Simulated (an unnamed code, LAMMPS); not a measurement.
# Ga2O3 with crystalline order left by the classical run (115 atoms): a short ab initio trajectory, part 2 of 3

Aim: follow Ga2O3 with crystalline order left by the classical run (115 atoms) for a short time with forces from DFT, then look at structure and electrons in the last frame.

unnamed code; Kohn-Sham DFT, PBE, PAW (set soft_2), plane waves.

The cell: 46 Ga and 69 O. The quench rate of 10 K/ps is orders of magnitude faster than experiment. The network of bonds at the start is that of the classical potential that made the cell. The Brillouin zone is sampled at Γ only, in a cell whose shortest periodic width is 11 Å.

So far. Step 3 (Single point at the start): Neighbours are counted within 2.50 Å (O-Ga).

**4. Dynamics started at 300 K**

Without a thermostat the total energy must stay constant, which tests forces and time step. The time step is 1.0 fs.

Input file input.yaml:

```yaml
crystal:
  lattice:
    - [10.5553, 0.0, 0.0]
    - [0.0, 10.5553, 0.0]
    - [0.0, 0.0, 10.5553]
  atoms:
    [... the 115 atom lines of step 3 ...]
kpoints:
  mp_grid: { grid: [1, 1, 1] }
hamiltonian:
  xc: pbe
scf:
  occupations: { method: fixed }
output:
  forces: true
md:
  timestep: 1.0
  n_steps: 132
  ensemble: nve
  temperature: 300
  initial_velocities: maxwell_boltzmann
  seed: 1203
```

Run with:

```bash
$ dft run input.yaml --threads 4 --pin off --max-ram 8192MiB --backend cpu --events-out ev --progress --plain --runs-dir out
```

Numbers of over 12 decimals in the logs are rounded to 6 here.

The log of the run:

```text
Warning: md: disabling space-group detection — thermal motion breaks the input geometry's symmetry, so no spatial operation reduces the k-mesh or symmetrises the density; time reversal is kept, so that k and −k are solved as one point where they differ and the mesh holds both, and exact exchange and, on two spinor components, a DFT+U term hold to it where the run has them: [...]
[...]
Crystal: 115 atoms, lattice volume = 1176.012 Å³
Basis set: ecut = 420 eV, 22983 PW (Γ), exchange–correlation on 144×144×144 points (8 copies of the dense FFT grid, shifted against one another)
Bands: 621, of which v1, the nominal top of the filled ones, is band 506 counted from 1 (505 counted from 0)
Symmetry: 1 space group operations
k-points: 1
[...]
SCF iter   1: F=—  HF=-213182.755325 eV  |F-HF|=—  |Δ(HF+E_count)|=         —  Δρ=2.99e-3  dr2=1.49e-1  ethr=1.77e-3  ⟨swp⟩=5.0  Hψ=1764  notcnv=0  defer=113
[...]
SCF iter  10: F=-213182.722587 eV  HF=-213182.722587 eV  |F-HF|=2.35e-8  |Δ(HF+E_count)|=   1.15e-8  Δρ=2.84e-6  dr2=8.93e-8  ethr=9.88e-12  ⟨swp⟩=2.0  Hψ=2145  notcnv=0
SCF 1 converged in 10 iterations: F = -213182.722587 eV  dr2 = 8.93e-8
[...]
md step     0: t =     0.00 fs  T =   300.0 K  F+E_penalty+E_count = -213182.72258733 eV  E_kin = 4.420692 eV  conserved = -213178.30189536 eV  (10 SCF iters)
[...]
md step     1: t =     1.00 fs  T =   298.7 K  F+E_penalty+E_count = -213182.70361554 eV  E_kin = 4.401603 eV  conserved = -213178.30201210 eV  (8 SCF iters)
[...]
md step     2: t =     2.00 fs  T =   298.7 K  F+E_penalty+E_count = -213182.70303158 eV  E_kin = 4.400846 eV  conserved = -213178.30218536 eV  (8 SCF iters)
md step     3: t =     3.00 fs  T =   299.7 K  F+E_penalty+E_count = -213182.71805404 eV  E_kin = 4.415652 eV  conserved = -213178.30240226 eV  (8 SCF iters)
md step     4: t =     4.00 fs  T =   301.5 K  F+E_penalty+E_count = -213182.74521601 eV  E_kin = 4.442571 eV  conserved = -213178.30264504 eV  (8 SCF iters)
md step     5: t =     5.00 fs  T =   303.9 K  F+E_penalty+E_count = -213182.78064838 eV  E_kin = 4.477754 eV  conserved = -213178.30289398 eV  (3 SCF iters)
md step     6: t =     6.00 fs  T =   306.6 K  F+E_penalty+E_count = -213182.82039593 eV  E_kin = 4.517267 eV  conserved = -213178.30312890 eV  (3 SCF iters)
md step     7: t =     7.00 fs  T =   309.3 K  F+E_penalty+E_count = -213182.86074115 eV  E_kin = 4.557412 eV  conserved = -213178.30332949 eV  (2 SCF iters)
md step     8: t =     8.00 fs  T =   311.8 K  F+E_penalty+E_count = -213182.89850738 eV  E_kin = 4.595029 eV  conserved = -213178.30347862 eV  (3 SCF iters)
md step     9: t =     9.00 fs  T =   314.1 K  F+E_penalty+E_count = -213182.93131141 eV  E_kin = 4.627747 eV  conserved = -213178.30356406 eV  (2 SCF iters)
md step    10: t =    10.00 fs  T =   315.8 K  F+E_penalty+E_count = -213182.95774037 eV  E_kin = 4.654157 eV  conserved = -213178.30358321 eV  (8 SCF iters)
md step    11: t =    11.00 fs  T =   317.2 K  F+E_penalty+E_count = -213182.97743652 eV  E_kin = 4.673898 eV  conserved = -213178.30353901 eV  (3 SCF iters)
md step    12: t =    12.00 fs  T =   318.1 K  F+E_penalty+E_count = -213182.99108176 eV  E_kin = 4.687644 eV  conserved = -213178.30343772 eV  (3 SCF iters)
md step    13: t =    13.00 fs  T =   318.8 K  F+E_penalty+E_count = -213183.00028387 eV  E_kin = 4.696994 eV  conserved = -213178.30329035 eV  (3 SCF iters)
md step    14: t =    14.00 fs  T =   319.2 K  F+E_penalty+E_count = -213183.00737787 eV  E_kin = 4.704264 eV  conserved = -213178.30311380 eV  (3 SCF iters)
md step    15: t =    15.00 fs  T =   319.8 K  F+E_penalty+E_count = -213183.01516140 eV  E_kin = 4.712232 eV  conserved = -213178.30292947 eV  (3 SCF iters)
md step    16: t =    16.00 fs  T =   320.6 K  F+E_penalty+E_count = -213183.02658917 eV  E_kin = 4.723834 eV  conserved = -213178.30275502 eV  (3 SCF iters)
md step    17: t =    17.00 fs  T =   321.8 K  F+E_penalty+E_count = -213183.04445402 eV  E_kin = 4.741846 eV  conserved = -213178.30260777 eV  (2 SCF iters)
md step    18: t =    18.00 fs  T =   323.6 K  F+E_penalty+E_count = -213183.07108490 eV  E_kin = 4.768577 eV  conserved = -213178.30250765 eV  (4 SCF iters)
md step    19: t =    19.00 fs  T =   326.1 K  F+E_penalty+E_count = -213183.10809102 eV  E_kin = 4.805623 eV  conserved = -213178.30246827 eV  (2 SCF iters)
md step    20: t =    20.00 fs  T =   329.4 K  F+E_penalty+E_count = -213183.15617340 eV  E_kin = 4.853679 eV  conserved = -213178.30249399 eV  (8 SCF iters)
md step    21: t =    21.00 fs  T =   333.4 K  F+E_penalty+E_count = -213183.21502348 eV  E_kin = 4.912439 eV  conserved = -213178.30258475 eV  (4 SCF iters)
md step    22: t =    22.00 fs  T =   338.0 K  F+E_penalty+E_count = -213183.28331901 eV  E_kin = 4.980583 eV  conserved = -213178.30273627 eV  (3 SCF iters)
md step    23: t =    23.00 fs  T =   343.1 K  F+E_penalty+E_count = -213183.35881637 eV  E_kin = 5.055881 eV  conserved = -213178.30293563 eV  (3 SCF iters)
[...]
md step   125: t =   125.00 fs  T =   403.4 K  F+E_penalty+E_count = -213184.24766554 eV  E_kin = 5.944527 eV  conserved = -213178.30313864 eV  (2 SCF iters)
md step   126: t =   126.00 fs  T =   399.2 K  F+E_penalty+E_count = -213184.18474975 eV  E_kin = 5.881836 eV  conserved = -213178.30291424 eV  (4 SCF iters)
md step   127: t =   127.00 fs  T =   395.5 K  F+E_penalty+E_count = -213184.13119234 eV  E_kin = 5.828471 eV  conserved = -213178.30272151 eV  (3 SCF iters)
md step   128: t =   128.00 fs  T =   392.8 K  F+E_penalty+E_count = -213184.09014730 eV  E_kin = 5.787567 eV  conserved = -213178.30258025 eV  (3 SCF iters)
md step   129: t =   129.00 fs  T =   391.0 K  F+E_penalty+E_count = -213184.06395359 eV  E_kin = 5.761451 eV  conserved = -213178.30250294 eV  (2 SCF iters)
md step   130: t =   130.00 fs  T =   390.3 K  F+E_penalty+E_count = -213184.05394258 eV  E_kin = 5.751445 eV  conserved = -213178.30249715 eV  (8 SCF iters)
md step   131: t =   131.00 fs  T =   390.7 K  F+E_penalty+E_count = -213184.06032142 eV  E_kin = 5.757756 eV  conserved = -213178.30256512 eV  (4 SCF iters)
[...]
md step   132: t =   132.00 fs  T =   392.2 K  F+E_penalty+E_count = -213184.08214589 eV  E_kin = 5.779445 eV  conserved = -213178.30270057 eV  (8 SCF iters)
SCF converged after 8 iterations
Free energy (F): -213184.082146 eV
[...]
Internal energy: -213184.082146 eV  (E = F + TS)
E sigma→0 (E₀):  -213184.082146 eV
Fermi energy:    9.123681 eV
[...]
--- Forces (eV/Å), atoms counted from 1 ---
  atom   1  Ga     0.81471138     0.92467783    -0.73723349
  atom   2  Ga    -0.73559742     1.58781650     0.43634544
  atom   3  Ga    -0.34684484    -2.59123242     0.20068343
  atom   4  Ga     0.78764849    -0.14571163     0.45254233
  atom   5  Ga    -1.49436550     0.80691586     0.03801530
  atom   6  Ga    -0.77980519     0.99217842     0.32091516
  atom   7  Ga    -0.40701590    -0.49966027    -0.91843691
  atom   8  Ga     0.07937144    -0.85942144    -1.29798401
  atom   9  Ga     0.22155824    -0.35513235    -0.39097488
  atom  10  Ga    -1.18960163     0.18979227    -1.03106858
  atom  11  Ga     0.13633193    -0.22885614    -0.79296878
  atom  12  Ga    -0.96504376     0.11890860    -0.91691829
  atom  13  Ga    -1.11985015    -0.43381519    -0.56184417
  atom  14  Ga    -0.20629352    -0.91445038     0.01558065
[...]
atom 114  O     -0.21750101     0.25686411     0.77247595
  atom 115  O     -0.07500225    -0.61873645     0.96360388
  max |Σ_I F_I| component: 5.76e-5 eV/Å
--- MD trajectory: 132 steps, t = 0.0 → 132.0 fs ---
  final state: T = 392.2 K   F+E_penalty+E_count = -213184.08214589 eV   E_kin = 5.779445 eV
  conserved energy: peak-to-peak 2.546e-3 eV (2.214e-5 eV/atom) over 132.0 fs
```

Elapsed: 37 min, on 4 threads of Arm Neoverse V1, shared host; peak memory 2.2 GiB; 2.4 h of CPU time.

The program notes that it switched symmetry off.

The trajectory, sampled:

```csv
time (fs),T (K),potential (meV/atom),conserved (meV/atom)
0.0,300,0.0,0.00
9.0,314,-1.8,-0.01
18.0,324,-3.0,-0.01
26.0,359,-7.6,-0.02
35.0,373,-9.4,-0.01
44.0,371,-9.1,-0.01
53.0,383,-10.7,-0.02
62.0,377,-9.9,-0.01
70.0,367,-8.6,-0.01
79.0,378,-10.0,-0.01
88.0,398,-12.6,-0.02
97.0,378,-10.0,-0.01
106.0,385,-10.9,-0.01
114.0,425,-16.1,-0.02
123.0,413,-14.5,-0.02
132.0,392,-11.8,-0.01
```

Mean square displacement from the first frame to the last: Ga 0.070 Å², O 0.077 Å².

Mean square displacement against time lag:

```csv
time lag (fs),Ga (Å²),O (Å²)
1.0,1.6e-5,5.1e-5
3.0,1.4e-4,4.6e-4
6.0,5.6e-4,0.00180
9.0,0.00126,0.00392
14.0,0.00300,0.00877
17.0,0.00436,0.0121
19.0,0.00539,0.0144
22.0,0.00709,0.0178
25.0,0.00896,0.0210
28.0,0.0110,0.0238
30.0,0.0124,0.0255
36.0,0.0169,0.0293
38.0,0.0185,0.0302
41.0,0.0209,0.0313
44.0,0.0233,0.0322
47.0,0.0258,0.0330
49.0,0.0274,0.0335
52.0,0.0298,0.0343
57.0,0.0338,0.0356
60.0,0.0361,0.0365
63.0,0.0383,0.0375
66.0,0.0405,0.0386
```

Over the second half of 132 fs the temperature averages 392 K, rising from about 372 to 408 K (means over the first and last quarter of that half). The conserved energy stays within 0.022 meV/atom, peak to peak. From first frame to last O has the largest mean square displacement, 0.077 Å² at the end; the farthest move is 0.59 Å. The mean temperature of 392 K lies well off the 300 K of the input: without a thermostat, the energy that the start releases heats the cell. The count of bonds goes from 267 in the first frame to 261 in the last, by one set of cutoffs: 10 pairs passed out of them and 4 came within. The run spans 0.13 ps, too short for its means to be equilibrium values.

**5. Local order late in the run**

The g(r) is a mean over the second half; what follows it is taken at the last frame.

Bonds before and after, by the cutoffs listed below:

```csv
pair,bonds before,bonds after,mean before (Å),mean after (Å),spread before (Å),spread after (Å)
O-Ga,267,261,2.023,2.005,0.142,0.150
```

Density 6.09 g/cm³, 10.23 Å³ an atom.

Mean of 15 frames. g(r), total and by pair (bins of 0.2 Å):

```csv
r (Å),total,O-O,O-Ga,Ga-Ga
1.70,0.10,0.00,0.20,0.00
1.90,2.94,0.00,6.11,0.00
2.10,1.19,0.00,2.48,0.00
2.30,0.35,0.05,0.70,0.00
2.50,0.65,1.44,0.26,0.04
2.70,1.27,3.00,0.26,0.41
2.90,1.46,2.65,0.23,2.44
3.10,1.14,1.39,0.31,3.05
3.30,0.87,0.65,0.67,2.00
3.50,0.91,0.51,1.07,1.35
3.70,1.00,0.68,1.28,0.91
3.90,0.82,0.73,0.99,0.55
4.10,0.79,0.64,1.00,0.47
4.30,1.01,0.62,1.46,0.52
4.50,1.17,0.62,1.77,0.59
4.70,1.17,1.08,1.38,0.68
4.90,1.08,1.44,0.93,0.77
5.10,1.03,1.45,0.68,1.13
```

Bonds by pair of elements; cutoffs follow the first minimum of g(r), held within bounds set by covalent radii, and pairs that aren't listed don't count as bonded (cutoffs were set anew for this text, so counts can differ from the run's own analysis):

```csv
pair A-B,cutoff (Å),bonds,mean length (Å),spread (Å),shortest (Å),B about A,A about B
O-Ga,2.5,261,2.00,0.15,1.77,3.78,5.67
```

How many atoms have how many bonded neighbours:

```csv
element,mean,3,4,5,6,7
Ga,5.67,0,2,13,29,2
O,3.78,22,42,3,2,0
```

Bond angles, per cent of each kind in bins of 5°:

```csv
angle (°),O-Ga-O,Ga-O-Ga
65–70,1.1,0.0
70–75,5.0,0.3
75–80,8.9,0.3
80–85,15.7,2.9
85–90,11.6,9.0
90–95,10.0,17.2
95–100,7.9,14.3
100–105,6.6,10.3
105–110,4.2,8.7
110–115,3.5,6.3
115–120,1.3,5.3
120–125,2.1,5.3
125–130,1.8,4.0
130–135,1.5,3.2
135–140,1.0,2.4
140–145,1.3,2.6
145–150,2.6,1.1
150–155,2.4,1.1
155–160,2.4,1.1
160–165,3.5,1.3
165–170,2.8,2.1
170–175,2.1,0.8
175–180,0.6,0.5
```

Bond angles (no mean is given where the spread exceeds 20°):

```csv
angle,count,mean (°),spread (°)
O-Ga-O,619,-,-
Ga-O-Ga,378,-,-
```

Oxygen atoms by the number of network formers (Si, P, Ge, B, Al, As, Ga) bound to them:

```csv
network formers bound to O,O atoms,per cent
0,0,0
1,0,0
2,0,0
3,22,31.9
4,42,60.9
5,3,4.3
6,2,2.9
```

Network units: each former by its oxygen neighbours and how many of them bridge to another former:

```csv
former,O neighbours,bridging O,atoms
Ga,4,4,2
Ga,5,5,13
Ga,6,6,29
Ga,7,7,2
```

Bond length by coordination (bonds to H left out):

```csv
element,coordination,atoms,mean bond length (Å)
Ga,4,2,1.86
Ga,5,13,1.97
Ga,6,29,2.02
Ga,7,2,2.11
O,3,22,1.92
O,4,42,2.02
O,5,3,2.11
O,6,2,2.17
```

For some of the pairs, g(r) has its first main peak near 2.7 Å (O-O), 1.9 Å (O-Ga) and 3.1 Å (Ga-Ga). Counting bonds as in the table, 63 % of Ga atoms have 6 and 61 % of O atoms have 4 bonded neighbours. 0 % of the oxygens bridge two formers (Ga) and 0 % are non-bridging; 32 % join three; 61 % join four; 4 % join five. The commonest Ga unit has 6 oxygens, 6 of them shared with other formers (29 of 46 atoms). Bonds at O atoms with 3 neighbours average 1.92 Å, against 2.11 Å at those with 5.

(Continued in part 3 of 3.)

[Logs are printed without paths, hosts, clocks, repeated set-up lines and the standing remarks that a program may print on its own settings, such as how far it seeks lower states.]

[Hosts, paths, dates, database ids (printed as entryN), source tags and the programs' standing remarks are cut or masked in the printed files.]
